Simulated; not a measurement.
# 5-layer 1T-ZnBr2 (AA) in a perpendicular field

Aim: how the 5-layer 1T-ZnBr2 (AA) screens a field along its normal, and what the field does to its bands. A positive field points along +c.

Calculated with an electronic-structure code; plane-wave DFT, PBE-D3(BJ), built-in PAW.

## (1) Starting point

The cell holds 15 atoms: 10 Br and 5 Zn. Its edges and angles: a = 3.315 Å, b = 3.315 Å, c = 84.833 Å, α = 90.0°, β = 90.0°, γ = 120.0°. Regions: layer 1: 1T-ZnBr2, 3 atoms (2 Br and 1 Zn); layer 2: 1T-ZnBr2, 3 atoms (2 Br and 1 Zn); layer 3: 1T-ZnBr2, 3 atoms (2 Br and 1 Zn); layer 4: 1T-ZnBr2, 3 atoms (2 Br and 1 Zn); layer 5: 1T-ZnBr2, 3 atoms (2 Br and 1 Zn). Vacuum lies along c.

## (2) Relaxation

The starting cell is a guess, so the in-plane lattice and the atoms are relaxed first, with the slab cut off from its images along the normal.

Input file input.yaml:

```yaml
crystal:
  lattice:
    - [3.314594, 0.0, 0.0]
    - [-1.657297, 2.8705226072, 0.0]
    - [0.0, 0.0, 84.8331638524]
  atoms:
    - { symbol: Br, position: [0.6666666667, 0.3333333333, 0.3412580492] }
    - { symbol: Zn, position: [0.0, 0.0, 0.3579180005] }
    - { symbol: Br, position: [0.3333333333, 0.6666666667, 0.3745779519] }
    - { symbol: Br, position: [0.6666666667, 0.3333333333, 0.4122990489] }
    - { symbol: Zn, position: [0.0, 0.0, 0.4289590003] }
    - { symbol: Br, position: [0.3333333333, 0.6666666667, 0.4456189517] }
    - { symbol: Br, position: [0.6666666667, 0.3333333333, 0.4833400486] }
    - { symbol: Zn, position: [0.0, 0.0, 0.5] }
    - { symbol: Br, position: [0.3333333333, 0.6666666667, 0.5166599514] }
    - { symbol: Br, position: [0.6666666667, 0.3333333333, 0.5543810483] }
    - { symbol: Zn, position: [0.0, 0.0, 0.5710409997] }
    - { symbol: Br, position: [0.3333333333, 0.6666666667, 0.5877009511] }
    - { symbol: Br, position: [0.6666666667, 0.3333333333, 0.6254220481] }
    - { symbol: Zn, position: [0.0, 0.0, 0.6420819995] }
    - { symbol: Br, position: [0.3333333333, 0.6666666667, 0.6587419508] }
  periodic: [true, true, false]
kpoints:
  mp_grid: { grid: [12, 12, 1] }
hamiltonian:
  xc: pbe
  dispersion: d3bj
scf:
  occupations: { method: fermi_dirac, width: 0.05 }
  convergence: { dr2_threshold: 1.0e-09 }
relax:
  f_tol: 0.004
  max_steps: 90
  cell: {}
output:
  write_potential: true
  write_density: true
  volumetric_format: npy
```

Started as:

```bash
dft run input.yaml --threads 4 --pin off --max-ram 16384MiB --backend cpu --events-out ev --progress --plain --runs-dir out
```

Numbers of over 12 decimals in the logs are rounded to 6 here.

Output:

```text
Warning: relax.cell: scf.convergence.dr2_threshold = 1e-9 eV is looser than the 1.0996595082e-10 eV advised for a relaxation that steers and ends on the stress (1e-10 eV for each atom of the cell: 15, times the square of relax.cell.stress_2d_tol = 0.05 N/m over 36.9 Å (the atoms' height at the walk's start and 5 Å past either face), 1.354e-2 GPa, over a crystal's default 0.05). What an SCF threshold leaves in a stress goes as its square root, and in the free energy as the threshold itself, and one threshold admits the most on a small cell: [figures from the program's tests cut] Set scf.convergence.dr2_threshold to 1.0996595082e-10 eV or tighter. [rest of the remark cut]
Engine: dft, aarch64-unknown-linux-gnu
Pseudopotentials: kind: paw
Pseudopotential: Br, paw, valence charge 7, recommended cutoff 420 eV (normal), Br.paw
Pseudopotential: Zn, paw, valence charge 12, recommended cutoff 420 eV (normal), Zn.paw
Functional definition: PBE
  parameter kappa = 0.804
  parameter beta = 0.066725
  exchange = pbe_x(kappa = kappa, mu = beta*pi^2/3)
  correlation = pbe_c(beta = beta)
Crystal: 15 atoms, lattice volume = 807.155 Å³
Basis set: ecut = 420 eV, 16039 PW (Γ), exchange–correlation on 48×48×1152 points (8 copies of the dense FFT grid, shifted against one another)
Bands: 80, of which v1, the nominal top of the filled ones, is band 65 counted from 1 (64 counted from 0)
Symmetry: 12 space group operations
Space group: P-3m1 (ITA 164), of the structure as read, at distance tolerance 9.3e-5 Å
k-points: 19 of 144
Non-local potential: Br, projectors of the file, l = 0: 2, l = 1: 2, l = 2: 2
Non-local potential: Zn, projectors of the file, l = 0: 2, l = 1: 2, l = 2: 3, l = 3: 1
PAW form: soft (Blöchl's): semilocal exchange-correlation on the pseudo side does not see the compensation charge
PAW one-centre angular grid: Br, 110 points (default); XC on 64 Gauss nodes
PAW one-centre angular grid: Zn, 590 points (default); XC on 64 Gauss nodes
Initial density: superposition of atomic densities (neutral atoms: chi_scale 0, normalization atom), corrected by the library's trained network
Initial wavefunctions: pseudopotential atomic-orbital guess
Functional: x = pbe(κ = 0.804, μ = 0.219515), c = pbe(β = 0.066725)
SCF iter   1: F=—  HF=-44436.278713 eV  |F-HF|=—  |Δ(HF+E_count)|=         —  Δρ=1.31e-3  dr2=1.78e-2  ethr=1.77e-3  ⟨swp⟩=17.9  Hψ=12153  notcnv=0  defer=40
preconditioner: auto → Resta (q_TF=auto, 2.012 Å⁻¹)  ε∞=2.5  [insulator: Δε(μ)=3.179 eV  Ē_g=12.358 eV  σ=0.050 eV  W_gap=1.00  n_scr=54 (ndim 8)  ℏωp=14.9 eV  f_vac=0.640  D(μ)=0.00/eV (n_scr^D=0)  ε∞_Penn≈2.5  vacuum switching on, ρ_ref=1.1e-2 e/Å³]
SCF iter   2: F=—  HF=-44436.280981 eV  |F-HF|=—  |Δ(HF+E_count)|=   2.27e-3  Δρ=4.39e-4  dr2=1.83e-3  ethr=1.37e-5  ⟨swp⟩=4.4  Hψ=5051  notcnv=0  defer=172
SCF iter   3: F=—  HF=-44436.281244 eV  |F-HF|=—  |Δ(HF+E_count)|=   2.63e-4  Δρ=3.28e-4  dr2=7.54e-4  ethr=1.40e-6  ⟨swp⟩=2.6  Hψ=2801  notcnv=0  defer=172
SCF iter   4: F=—  HF=-44436.281508 eV  |F-HF|=—  |Δ(HF+E_count)|=   2.64e-4  Δρ=1.75e-4  dr2=1.19e-4  ethr=5.80e-7  ⟨swp⟩=2.9  Hψ=3306  notcnv=0  defer=172
SCF iter   5: F=—  HF=-44436.281458 eV  |F-HF|=—  |Δ(HF+E_count)|=   4.99e-5  Δρ=5.41e-5  dr2=1.42e-5  ethr=9.12e-8  ⟨swp⟩=2.4  Hψ=2766  notcnv=0  defer=172
SCF iter   6: F=—  HF=-44436.281462 eV  |F-HF|=—  |Δ(HF+E_count)|=   4.20e-6  Δρ=1.17e-5  dr2=5.80e-6  ethr=1.09e-8  ⟨swp⟩=2.9  Hψ=3351  notcnv=0  defer=172
SCF iter   7: F=—  HF=-44436.281498 eV  |F-HF|=—  |Δ(HF+E_count)|=   3.56e-5  Δρ=1.07e-5  dr2=5.76e-7  ethr=4.46e-9  ⟨swp⟩=3.6  Hψ=3099  notcnv=0  defer=180
SCF iter   8: F=—  HF=-44436.281498 eV  |F-HF|=—  |Δ(HF+E_count)|=   1.48e-7  Δρ=2.40e-6  dr2=2.38e-8  ethr=4.43e-10  ⟨swp⟩=2.9  Hψ=3115  notcnv=0  defer=180
SCF iter   9: F=—  HF=-44436.281498 eV  |F-HF|=—  |Δ(HF+E_count)|=   2.89e-8  Δρ=7.28e-7  dr2=3.35e-9  ethr=1.83e-11  ⟨swp⟩=3.1  Hψ=3455  notcnv=0  defer=180
SCF iter  10: F=—  HF=-44436.281498 eV  |F-HF|=—  |Δ(HF+E_count)|=   1.70e-9  Δρ=4.77e-7  dr2=1.31e-9  ethr=1.00e-12  ⟨swp⟩=12.3  Hψ=14645  notcnv=0
SCF iter  11: F=-44436.281498 eV  HF=-44436.281498 eV  |F-HF|=3.38e-9  |Δ(HF+E_count)|=   2.35e-9  Δρ=7.87e-8  dr2=4.24e-11  ethr=1.00e-12  ⟨swp⟩=10.1  Hψ=12079  notcnv=0
SCF 1 converged in 11 iterations: F = -44436.281498 eV  dr2 = 4.24e-11
  greatest PAW one-centre occupation: 0.990 electrons in one spin orbital (limit 2), on the Zn atom at site 13 (counted from 0), in its partial waves of l = 2
relax step   1: F+E_penalty+E_count = -44436.28149775 eV  Δ(F+E_penalty+E_count) = +0.000e0 eV  max|allowed force component| = 2.750e0 eV/Å  Δτ_max = 0.0000 Å  P = +90.908 N/m  Ω = 807.155 Å³  fix = [c, alpha, beta]  reactions: c +0.000 N/m  (11 SCF iters, accepted)
Crystal: 15 atoms, lattice volume = 887.588 Å³
Basis set: ecut = 420 eV, 17269 PW (Γ), exchange–correlation on 48×48×1152 points (8 copies of the dense FFT grid, shifted against one another)
Initial density: handed on by an earlier stage of this run
Initial wavefunctions: those handed on with the density
iter 1 solved again at ethr=1.02e-4 eV; its pass at ethr=3.10e-3 eV (dr2=1.32e-1 eV) is discarded
SCF iter   1: F=—  HF=-44441.275282 eV  |F-HF|=—  |Δ(HF+E_count)|=         —  Δρ=2.90e-3  dr2=1.31e-1  ethr=1.02e-4  ⟨swp⟩=6.0  Hψ=10795  notcnv=0  defer=24
preconditioner: auto → Resta (q_TF=auto, 1.981 Å⁻¹)  ε∞=2.5  [insulator: Δε(μ)=3.217 eV  Ē_g=11.715 eV  σ=0.050 eV  W_gap=1.00  n_scr=52 (ndim 8)  ℏωp=14.2 eV  f_vac=0.638  D(μ)=0.00/eV (n_scr^D=0)  ε∞_Penn≈2.5  vacuum switching on, ρ_ref=1.0e-2 e/Å³]
SCF iter   2: F=—  HF=-44441.247764 eV  |F-HF|=—  |Δ(HF+E_count)|=   2.75e-2  Δρ=1.45e-3  dr2=1.62e-2  ethr=1.00e-4  ⟨swp⟩=2.7  Hψ=2315  notcnv=0  defer=50
SCF iter   3: F=—  HF=-44441.249116 eV  |F-HF|=—  |Δ(HF+E_count)|=   1.35e-3  Δρ=4.46e-4  dr2=1.77e-3  ethr=1.25e-5  ⟨swp⟩=2.3  Hψ=3017  notcnv=0  defer=50
SCF iter   4: F=—  HF=-44441.249523 eV  |F-HF|=—  |Δ(HF+E_count)|=   4.07e-4  Δρ=3.02e-4  dr2=5.32e-4  ethr=1.36e-6  ⟨swp⟩=2.8  Hψ=3454  notcnv=0  defer=50
SCF iter   5: F=—  HF=-44441.249453 eV  |F-HF|=—  |Δ(HF+E_count)|=   6.97e-5  Δρ=7.54e-5  dr2=4.19e-5  ethr=4.09e-7  ⟨swp⟩=2.3  Hψ=2704  notcnv=0  defer=50
SCF iter   6: F=—  HF=-44441.249536 eV  |F-HF|=—  |Δ(HF+E_count)|=   8.26e-5  Δρ=2.17e-5  dr2=4.70e-6  ethr=3.22e-8  ⟨swp⟩=3.4  Hψ=3875  notcnv=0  defer=50
SCF iter   7: F=—  HF=-44441.249566 eV  |F-HF|=—  |Δ(HF+E_count)|=   3.06e-5  Δρ=8.49e-6  dr2=2.35e-6  ethr=3.62e-9  ⟨swp⟩=2.7  Hψ=2936  notcnv=0  defer=50
[...]
iter 1 solved again at ethr=1.78e-6 eV; its pass at ethr=3.10e-3 eV (dr2=2.32e-3 eV) is discarded
SCF iter   1: F=—  HF=-44442.955645 eV  |F-HF|=—  |Δ(HF+E_count)|=         —  Δρ=6.15e-5  dr2=8.63e-7  ethr=1.78e-6  ⟨swp⟩=6.0  Hψ=16328  notcnv=0  defer=7
eigensolver tolerance schedule: the retry pair's looser diagonalisation over-reported the residual by 2682.93 of it (diagonalisation noise at an unbounded share of the residual, at the tolerance the schedule requests for it); recorded, not acted on — ethr = c·dr2/N_el stays at c = 1.0e-1
preconditioner: auto → Resta (q_TF=auto, 1.932 Å⁻¹)  ε∞=2.4  [insulator: Δε(μ)=3.245 eV  Ē_g=11.170 eV  σ=0.050 eV  W_gap=1.00  n_scr=52 (ndim 8)  ℏωp=13.2 eV  f_vac=0.630  D(μ)=0.00/eV (n_scr^D=0)  ε∞_Penn≈2.4  vacuum switching on, ρ_ref=9.0e-3 e/Å³]
SCF iter   2: F=—  HF=-44442.957809 eV  |F-HF|=—  |Δ(HF+E_count)|=   2.16e-3  Δρ=3.20e-5  dr2=6.53e-7  ethr=6.64e-10  ⟨swp⟩=5.3  Hψ=6363  notcnv=0  defer=7
SCF iter   3: F=—  HF=-44442.958542 eV  |F-HF|=—  |Δ(HF+E_count)|=   7.33e-4  Δρ=1.38e-5  dr2=5.71e-8  ethr=5.02e-10  ⟨swp⟩=2.1  Hψ=2551  notcnv=0  defer=7
SCF iter   4: F=—  HF=-44442.958875 eV  |F-HF|=—  |Δ(HF+E_count)|=   3.33e-4  Δρ=5.70e-7  dr2=3.57e-9  ethr=4.39e-11  ⟨swp⟩=3.3  Hψ=3947  notcnv=0  defer=12
iter 5 met the thresholds in force, and the SCF goes on: an eigenvalue changes by 25.59 meV, over its tolerance of 1.07 meV (output.eigenvalues, Limitations)
SCF iter   5: F=-44442.958875 eV  HF=-44442.958873 eV  |F-HF|=1.38e-6  |Δ(HF+E_count)|=   1.14e-6  Δρ=3.05e-7  dr2=1.96e-10  ethr=1.00e-12  ⟨swp⟩=35.2  Hψ=16041  notcnv=0
iter 6 met the thresholds in force, and the SCF goes on: an eigenvalue changes by 11.97 meV, over its tolerance of 1.03 meV (output.eigenvalues, Limitations)
SCF iter   6: F=-44442.958875 eV  HF=-44442.958874 eV  |F-HF|=3.72e-7  |Δ(HF+E_count)|=   1.01e-6  Δρ=1.08e-7  dr2=3.00e-11  ethr=1.00e-12  ⟨swp⟩=9.7  Hψ=10687  notcnv=0
Mixer restart at iter 6: flushing history
SCF iter   7: F=-44442.958875 eV  HF=-44442.958875 eV  |F-HF|=1.27e-9  |Δ(HF+E_count)|=   3.72e-7  Δρ=4.10e-8  dr2=9.79e-11  ethr=1.00e-12  ⟨swp⟩=10.1  Hψ=10510  notcnv=0
SCF 13 converged in 7 iterations: F = -44442.958875 eV  dr2 = 9.79e-11
relax step  13: F+E_penalty+E_count = -44442.95887485 eV  Δ(F+E_penalty+E_count) = -6.376e-4 eV  max|allowed force component| = 2.618e-3 eV/Å  Δτ_max = 0.0000 Å  P = +0.012 N/m  Ω = 1029.751 Å³  fix = [c, alpha, beta]  reactions: c +0.000 N/m  stress off target by 1.18e-2 N/m on what of the cell is left free  SCF on the basis re-selected at this cell (its energy is not comparable with the rows above)  (7 SCF iters)
basis re-selected at this cell: Δ(F+E_penalty+E_count) = -6.376e-4 eV, ΔP = -0.003 N/m vs the last step (what re-selecting the basis moved, of the pressure what is left beyond the Pulay correction that the steps carried, after the strain that the cell walked since its last selection, with what the two solves' SCF thresholds leave and, on support functions, any second-order correction that the steps lacked; it is no measure of the basis error at this ecutwfc). The dense FFT grid was sized anew with the basis: this SCF ran on 27×27×576 points, the steps before it on 25×25×576, so part of this shift can come from that change (see relax.cell in the input reference). [rest of the remark cut]
WARN: The output density's exchange-correlation potential varies sharply where the density is thin. Do not read a vacuum level from v_tot or v_xc, or from such a field of the output density. On a cell that repeats whose density bears no net charge and no dipole along the vacuum's axis use v_es (v_loc + v_h of the components); under efield.dipole_correction with no amplitude use v_es + v_field, which holds any externa [...]
SCF converged after 7 iterations
an eigenvalue changed by more than its tolerance at an iteration that met the thresholds in force, so the SCF went on 2 times, its first undamped step at iteration 6: the last check found none over its tolerance
Free energy (F): -44442.958875 eV
Harris-Foulkes:  -44442.958875 eV  (|F-HF|=1.27e-9)
Internal energy: -44442.958875 eV  (E = F + TS)
E sigma→0 (E₀):  -44442.958875 eV
Fermi energy:    -5.255972 eV
--- Per-component energies (eV) ---
  E_band       = -1553.163279
  E_kinetic    = 1986.058138
  E_local      = -1393805.388590  (includes V_loc(G=0)·N_el)
  E_nonlocal   = 3796.648166
  E_hartree    = 694947.172320
  E_xc         = -3321.989202
  E_vxc        = -1284.607897  (∫ρ·V_xc dr)
  E_paw        = -31629.435138  (= ΣΔE_a)
  E_vpaw       = -2140.211933  (= ΣTr[D̂ρ^β])
  E_aug_tail   = -0.001922  (compensation charges beyond the density's cutoff)
  E_ewald      = 683587.872487
  E_disp       = -3.895134  (pairwise vdW)
  E_smearing   = -0.000000  (= −TS)
  E_closure    = -0.000000  (closes the sum)
  Σ components = -44442.958875   (vs F -44442.958875, Δ=0.00e0)
--- Forces (eV/Å), atoms counted from 1 ---
  atom   1  Br    -0.00000000    -0.00000000    -0.00106091
  atom   2  Zn     0.00000000     0.00000000    -0.00063685
  atom   3  Br     0.00000000     0.00000000     0.00134933
  atom   4  Br    -0.00000000    -0.00000000    -0.00162456
  atom   5  Zn     0.00000000     0.00000000     0.00261797
  atom   6  Br     0.00000000     0.00000000     0.00006661
  atom   7  Br    -0.00000000    -0.00000000    -0.00028033
  atom   8  Zn     0.00000000    -0.00000000     0.00000000
  atom   9  Br     0.00000000     0.00000000     0.00028033
  atom  10  Br    -0.00000000    -0.00000000    -0.00006661
  atom  11  Zn    -0.00000000    -0.00000000    -0.00261797
  atom  12  Br     0.00000000     0.00000000     0.00162456
  atom  13  Br    -0.00000000    -0.00000000    -0.00134933
  atom  14  Zn     0.00000000    -0.00000000     0.00063685
  atom  15  Br     0.00000000     0.00000000     0.00106091
  max |Σ_I F_I| component: 3.69e-17 eV/Å
--- 2D stress c σ (N/m, compression-positive) ---
        0.011771       0.000000      -0.000000
       -0.000000       0.011771      -0.000000
       -0.000000      -0.000000       0.000000
  P = ½ c Tr σ = 0.0118 N/m
--- Band table (eV; the first three rows and the last of 19) ---
  k-point 0: bands = [... 61 lower, -7.0006, -7.0006, -6.9914, -6.9914, -3.7177, -3.5217, -3.2360, -2.9309, ... 11 higher]
  k-point 1: bands = [... 61 lower, -7.0338, -7.0014, -6.9776, -6.9654, -3.3764, -3.2222, -2.9934, -2.7484, ... 11 higher]
  k-point 2: bands = [... 61 lower, -7.0551, -7.0141, -6.9819, -6.9630, -2.7865, -2.7232, -2.6264, -2.5190, ... 11 higher]
  k-point 18: bands = [... 61 lower, -7.4584, -7.4584, -7.3441, -7.3441, -3.0070, -2.8870, -2.7215, -2.5534, ... 11 higher]
  ° read free of the cell's end (the report's vacuum.weakly_bound_levels)
--- Relaxed structure (11 steps of the walk, 11 accepted, 2 SCFs on fresh bases) ---
  F+E_penalty+E_count = -44442.95887485 eV   max|allowed force component| = 2.618e-3 eV/Å   (the final SCF, on the basis selected at the relaxed cell)
  cell:  # Å, volume = 1029.7511 Å³
    - [3.743846, 0, 0]
    - [-1.871923, 3.242266, 0]
    - [0, 0, 84.8331638524]
  atoms:
    - { symbol: Br, position: [0.666667, 0.333333, 0.335700] }
    - { symbol: Zn, position: [-1.5187113771456593e-17, 0, 0.353289] }
    - { symbol: Br, position: [0.333333, 0.666667, 0.370816] }
    - { symbol: Br, position: [0.666667, 0.333333, 0.409148] }
    - { symbol: Zn, position: [-7.518204380067639e-18, 0, 0.426668] }
    - { symbol: Br, position: [0.333333, 0.666667, 0.444193] }
    - { symbol: Br, position: [0.666667, 0.333333, 0.482477] }
    - { symbol: Zn, position: [0, 0, 0.500000] }
    - { symbol: Br, position: [0.333333, 0.666667, 0.517523] }
    - { symbol: Br, position: [0.666667, 0.333333, 0.555807] }
    - { symbol: Zn, position: [7.518204380067616e-18, 0, 0.573332] }
    - { symbol: Br, position: [0.333333, 0.666667, 0.590852] }
    - { symbol: Br, position: [0.666667, 0.333333, 0.629184] }
    - { symbol: Zn, position: [1.5187113771456578e-17, 0, 0.646711] }
    - { symbol: Br, position: [0.333333, 0.666667, 0.664300] }
```

Elapsed: 11 min, on 4 threads of Arm Neoverse N1, shared host; peak memory 2.9 GiB; 45 min of CPU time.

Step by step:

| step | energy less that of the first step (eV) | largest force component (eV/Å) | volume (Å³) |
| --- | --- | --- | --- |
| 1 | 0.0000 | 2.7501 | 807.16 |
| 2 | -4.9681 | 0.7952 | 887.59 |
| 3 | -6.2894 | 0.4948 | 972.76 |
| 4 | -6.5899 | 0.0996 | 1015.41 |
| 5 | -6.6116 | 0.0161 | 1026.21 |
| 6 | -6.6160 | 0.0064 | 1024.94 |
| 7 | -6.6189 | 0.0231 | 1024.70 |
| 8 | -6.6197 | 0.0030 | 1022.65 |
| 9 | -6.6196 | 0.0012 | 1023.13 |
| 10* | -6.6752 | 0.0047 | 1023.13 |
| 11 | -6.6767 | 0.0076 | 1028.63 |
| 12 | -6.6767 | 0.0026 | 1029.75 |
| 13* | -6.6774 | 0.0026 | 1029.75 |

Relaxation steps marked * repeat the geometry before them on a plane-wave basis chosen anew for their cell, so energy and pressure can jump there.

Forces are held to the 12 operations that the run works with; a distortion that breaks them can't arise in this run.

| cell as run | before | after | change |
| --- | --- | --- | --- |
| a (Å) | 3.315 | 3.744 | +13.0 % |
| b (Å) | 3.315 | 3.744 | +13.0 % |

The atoms that moved most (Å, along periodic axes as changes of fractional coordinates times the final cell, across vacuum about the mean position):

| atom | dx | dy | dz | length |
| --- | --- | --- | --- | --- |
| Br1 | 0.000 | 0.000 | -0.472 | 0.472 |
| Br15 | 0.000 | 0.000 | 0.472 | 0.472 |
| Zn2 | 0.000 | 0.000 | -0.393 | 0.393 |
| Zn14 | 0.000 | 0.000 | 0.393 | 0.393 |
| Br3 | 0.000 | 0.000 | -0.319 | 0.319 |
| Br13 | 0.000 | 0.000 | 0.319 | 0.319 |
| Br4 | 0.000 | 0.000 | -0.267 | 0.267 |
| Br12 | 0.000 | 0.000 | 0.267 | 0.267 |

This step gave:

* gap on the k-mesh: 3.245 eV

The lattice constant a goes from 3.315 to 3.744 Å.

(Continued in part 2 of 3.)

[Logs are printed without paths, hosts, clocks, repeated set-up lines and the standing remarks that a program may print on its own settings, such as how far it seeks lower states.]

[Hosts, paths, dates, database ids (printed as entryN), source tags and the programs' standing remarks are cut or masked in the printed files.]

[Maps of the electrostatic potential energy from the program leave out the sawtooth potential of an applied field or a dipole correction, so their vacuum need not be flat; planar profiles and work functions include it.]
